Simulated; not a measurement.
# Simulated STM of 1T-CoClI, 2 layers, AA, part 3 of 3

Wanted: filled- and empty-state images of 1T-CoClI, 2 layers, AA.

Plane-wave DFT, r2SCAN-D4, built-in PAW (the session's first sound run).

So far, decay constant at -1.5 V (Å⁻¹): step 3 (band densities for the images, r2SCAN-D4) 1.55; step 4 (another functional: hamiltonian.xc = "rpbe") 1.48; step 5 (another functional: hamiltonian.xc = "lda") 1.48.

## 7. The same run with other settings: scf.algorithm = "direct_min"

Another changed input: it repeats the earlier run that gave the images with scf.algorithm to direct_min; its output block differs too.

input.yaml reads:

```yaml
crystal:
  lattice:
    - [3.8104968541, 0.0, 0.0]
    - [-1.905248427, 3.2999870767, 0.0]
    - [0.0, 0.0, 26.0768456913]
  atoms:
    - { symbol: I, position: [0.6666666667, 0.3333333333, 0.3259596694], spin: 0.17 }
    - { symbol: Co, position: [0.0, 0.0, 0.3896969245], spin: 2.54 }
    - { symbol: Cl, position: [0.3333333333, 0.6666666667, 0.4349824617], spin: 0.12 }
    - { symbol: I, position: [0.6666666667, 0.3333333333, 0.5648431412], spin: -0.17 }
    - { symbol: Co, position: [0.0, 0.0, 0.6285468759], spin: -2.54 }
    - { symbol: Cl, position: [0.3333333333, 0.6666666667, 0.6740403306], spin: -0.12 }
magnetization:
  spin_polarized: true
kpoints:
  mp_grid: { grid: [18, 18, 1] }
hamiltonian:
  xc: r2scan
  dispersion: d4
scf:
  occupations: { method: fermi_dirac, width: 0.05 }
  convergence: { dr2_threshold: 1.0e-09 }
  n_extra_bands: 13
  algorithm: direct_min
efield:
  axis: 3
  dipole_correction: true
  ramp_position: 0.97
  ramp_width: 0.06
output:
  band_densities: [{ e_range: [-1.5, 0] }, { e_range: [0, 1.5] }]
  write_potential: true
  write_density: true
  volumetric_format: npy
```

Run with:

```console
$ dft run input.yaml --threads 4 --pin off --max-ram 12288MiB --backend cpu --events-out ev --progress --plain --runs-dir out
```

It took 9.2 min on 4 threads of Arm Neoverse V1, shared host; peak memory 5.9 GiB.

This step gave:

```yaml
energy_at_zero_smearing: -27490.0974 eV
site_moments: 0.1695, 2.542, 0.1210, -0.1669, -2.544, -0.1222 μB
dipole_along_the_normal: -0.05887 e·Å
decay_constant_at_minus_1p5_v: 1.554 Å⁻¹
decay_constant_at_plus_1p5_v: 1.302 Å⁻¹
step_between_the_vacuum_levels: 0.8472 eV
```

Tip height over the top atom over a1 and a2. Constant current at the density 4.156e-05 e/Å^3, sample bias -1.5 V.

Values in Å, 12 rows by 16 columns, each cell a mean:
```
2.25 2.30 2.38 2.45 2.52 2.56 2.60 2.61 2.61 2.58 2.55 2.49 2.42 2.34 2.27 2.23
2.32 2.40 2.49 2.56 2.62 2.66 2.68 2.68 2.66 2.63 2.58 2.51 2.43 2.34 2.28 2.27
2.41 2.50 2.58 2.65 2.69 2.72 2.73 2.72 2.69 2.64 2.58 2.49 2.40 2.32 2.29 2.33
2.49 2.57 2.64 2.70 2.73 2.74 2.74 2.72 2.68 2.62 2.54 2.45 2.36 2.30 2.32 2.39
2.54 2.62 2.68 2.72 2.74 2.74 2.72 2.69 2.63 2.56 2.47 2.37 2.30 2.29 2.35 2.44
2.56 2.63 2.68 2.70 2.71 2.70 2.67 2.63 2.56 2.47 2.37 2.28 2.25 2.29 2.37 2.47
2.55 2.61 2.64 2.66 2.65 2.63 2.58 2.52 2.44 2.34 2.25 2.20 2.21 2.29 2.38 2.48
2.51 2.56 2.58 2.58 2.56 2.53 2.47 2.40 2.31 2.23 2.17 2.16 2.20 2.29 2.37 2.45
2.44 2.47 2.48 2.47 2.44 2.40 2.34 2.28 2.22 2.18 2.17 2.18 2.23 2.28 2.34 2.40
2.36 2.37 2.37 2.35 2.33 2.31 2.29 2.27 2.26 2.26 2.26 2.26 2.27 2.29 2.31 2.34
2.27 2.27 2.28 2.29 2.31 2.33 2.36 2.38 2.39 2.39 2.38 2.36 2.33 2.31 2.29 2.27
2.22 2.24 2.28 2.33 2.39 2.44 2.48 2.50 2.51 2.50 2.47 2.44 2.38 2.33 2.27 2.24
```
Columns: a1 from 0 to 0.967; rows upwards: a2 from 0 to 0.967.

Tip height over the top atom over a1 and a2. Constant current at the density 3.053e-05 e/Å^3, sample bias -1.5 V, tip polarisation 0.4 along the up spin.

Ten even steps from '0' (2.18 Å) to '9' (2.74 Å), each cell a mean:
```
111233455666777777666544332111
122344566777788877766554332111
223455677888888888776554332111
334566788899999888776554322222
345667889999999988776544322223
456778899999999988776543322233
566788999999999987765443222234
567789999999999887665432222344
667889999999998876654322222345
677889999999888766543221122345
677888999998877655432111123445
677888888887766543321001123445
667778887777655432110000123445
566777777665544321100000123345
556666666554432210000001123344
455555554443321100000001122334
444444443332211111000111122333
333333332222221111111112222223
222222222222222222222222222222
111112222233334444443333222211
111112223344455555544433322111
111122334455566666655443322111
```
Columns: a1 from 0 to 0.967; rows upwards: a2 from 0 to 0.967.

Tip height over the top atom over a1 and a2. Constant current at the density 2.515e-05 e/Å^3, sample bias +1.5 V.

Ten even steps from '0' (2.24 Å) to '9' (2.78 Å), each cell a mean:
```
000011234455666666554332110000
000122345667777776655432110000
001234556778888877665432110000
112345677888998887665432100000
123456788999999887665432100001
234567889999999887654322100012
345678899999999887654321101122
456788999999998876543221111123
567788999999988766543211111234
567788999999887665432111112234
567788888888776654322111112344
566777888777665443211101122344
556677777666554332110001122344
455566665554433221100001122334
444444444433322111000001112233
333333333322211110000001111222
222222222111111111111111111112
111111111111111111111111111111
000000000011112222222111100000
000000000112223333332221100000
000000011223344444433321100000
000000112334455555544322100000
```
Columns: a1 from 0 to 0.967; rows upwards: a2 from 0 to 0.967.

Tip height over the top atom over a1 and a2. Constant current at the density 3.498e-05 e/Å^3, sample bias +1.5 V, tip polarisation 0.4 along the up spin.

Values in Å, 12 rows by 16 columns, each cell a mean:
```
2.25 2.27 2.33 2.41 2.49 2.55 2.60 2.62 2.61 2.58 2.53 2.45 2.37 2.30 2.26 2.24
2.28 2.35 2.44 2.53 2.61 2.66 2.69 2.70 2.67 2.63 2.56 2.47 2.37 2.30 2.26 2.25
2.37 2.47 2.56 2.65 2.71 2.74 2.75 2.74 2.70 2.64 2.55 2.46 2.36 2.29 2.27 2.30
2.46 2.56 2.65 2.71 2.76 2.78 2.77 2.74 2.69 2.62 2.52 2.42 2.34 2.29 2.30 2.36
2.54 2.62 2.69 2.74 2.77 2.77 2.75 2.71 2.64 2.56 2.46 2.37 2.32 2.31 2.35 2.44
2.57 2.64 2.69 2.72 2.73 2.72 2.69 2.64 2.56 2.48 2.39 2.33 2.30 2.33 2.39 2.48
2.55 2.61 2.64 2.66 2.65 2.63 2.59 2.53 2.45 2.38 2.32 2.29 2.30 2.34 2.41 2.48
2.50 2.54 2.56 2.56 2.54 2.51 2.47 2.41 2.36 2.31 2.28 2.28 2.30 2.34 2.39 2.45
2.41 2.42 2.43 2.42 2.40 2.38 2.35 2.32 2.30 2.29 2.28 2.29 2.30 2.32 2.35 2.38
2.32 2.32 2.32 2.31 2.31 2.30 2.30 2.31 2.32 2.33 2.32 2.32 2.31 2.30 2.30 2.31
2.25 2.25 2.26 2.27 2.29 2.32 2.36 2.39 2.41 2.41 2.40 2.36 2.33 2.29 2.27 2.26
2.24 2.24 2.26 2.30 2.35 2.42 2.47 2.51 2.52 2.50 2.47 2.41 2.35 2.29 2.26 2.24
```
Columns: a1 from 0 to 0.967; rows upwards: a2 from 0 to 0.967.

```csv
quantity,this run,earlier run,difference
dipole along the normal (e·Å),-0.05887,-0.05887,2.9e-7
decay constant at -1.5 V (Å⁻¹),1.554,1.554,-1.3e-6
"corrugation at -1.5 V, setpoint from 2.5 Å (Å)",0.6085,0.6085,-3.3e-7
"corrugation at -1.5 V, setpoint from 2.5 Å, polarised tip (Å)",0.5586,0.5586,-5.5e-7
decay constant at +1.5 V (Å⁻¹),1.302,1.302,6.2e-5
"corrugation at +1.5 V, setpoint from 2.5 Å (Å)",0.5455,0.5455,1.0e-6
```

Nothing in the table moves by 0.01 in its unit (for the dipole 0.5 % and 5e-5 e·Å). The run took 16 SCF cycles against 23.

## 8. What came out

- filled states, sample bias -1 V, setpoint the mean density at 2.5 Å: corrugation 0.39 Å, highest over Cl
- filled states, sample bias -1 V, setpoint the mean density at 4 Å: corrugation 0.13 Å, highest over Cl
- filled states, sample bias -1.5 V, setpoint the mean density at 2.5 Å: corrugation 0.61 Å, highest over Cl
- filled states, sample bias -1.5 V, setpoint the mean density at 4 Å: corrugation 0.29 Å, highest over Cl
- filled states, sample bias -2.5 V, setpoint the mean density at 2.5 Å: corrugation 0.68 Å, highest over Cl
- filled states, sample bias -2.5 V, setpoint the mean density at 4 Å: corrugation 0.26 Å, highest over Cl
- empty states, sample bias +1 V, setpoint the mean density at 2.5 Å: corrugation 0.90 Å, highest over Cl
- empty states, sample bias +1 V, setpoint the mean density at 4 Å: corrugation 0.26 Å, highest over Cl
- empty states, sample bias +1.5 V, setpoint the mean density at 2.5 Å: corrugation 0.55 Å, highest over Cl
- empty states, sample bias +1.5 V, setpoint the mean density at 4 Å: corrugation 0.30 Å, highest over Cl
- empty states, sample bias +2.5 V, setpoint the mean density at 2.5 Å: corrugation 0.38 Å, highest over Cl
- empty states, sample bias +2.5 V, setpoint the mean density at 4 Å: corrugation 0.13 Å, highest over Cl

What this shows: The bright spots lie over Cl in the filled states and over Cl in the empty states, with corrugations from 0.13 to 0.90 Å. Between 3 and 5 Å the density falls as exp(−2κz) with κ from 1.23 to 1.55 Å⁻¹, so the current drops by a factor of 12 to 22 per ångström. A spin-polarised tip changes the corrugation; over all biases run the largest change is from 0.39 to 0.45 Å. Biases count from the Fermi level of the run, which lies in the gap, so windows that don't reach a band edge give no image. The Tersoff-Hamann model takes an s-wave tip and leaves out forces between tip and sample. Images nearer than 3 Å are at the edge of what it can describe. The magnetic order is the one reached from the typed start; other orders were not compared. Spin-orbit coupling is left out, which matters for the bands of elements this heavy.

[Logs are printed without paths, hosts, clocks, repeated set-up lines and the standing remarks that a program may print on its own settings, such as how far it seeks lower states.]

[Hosts, paths, dates, database ids (printed as entryN), source tags and the programs' standing remarks are cut or masked in the printed files.]
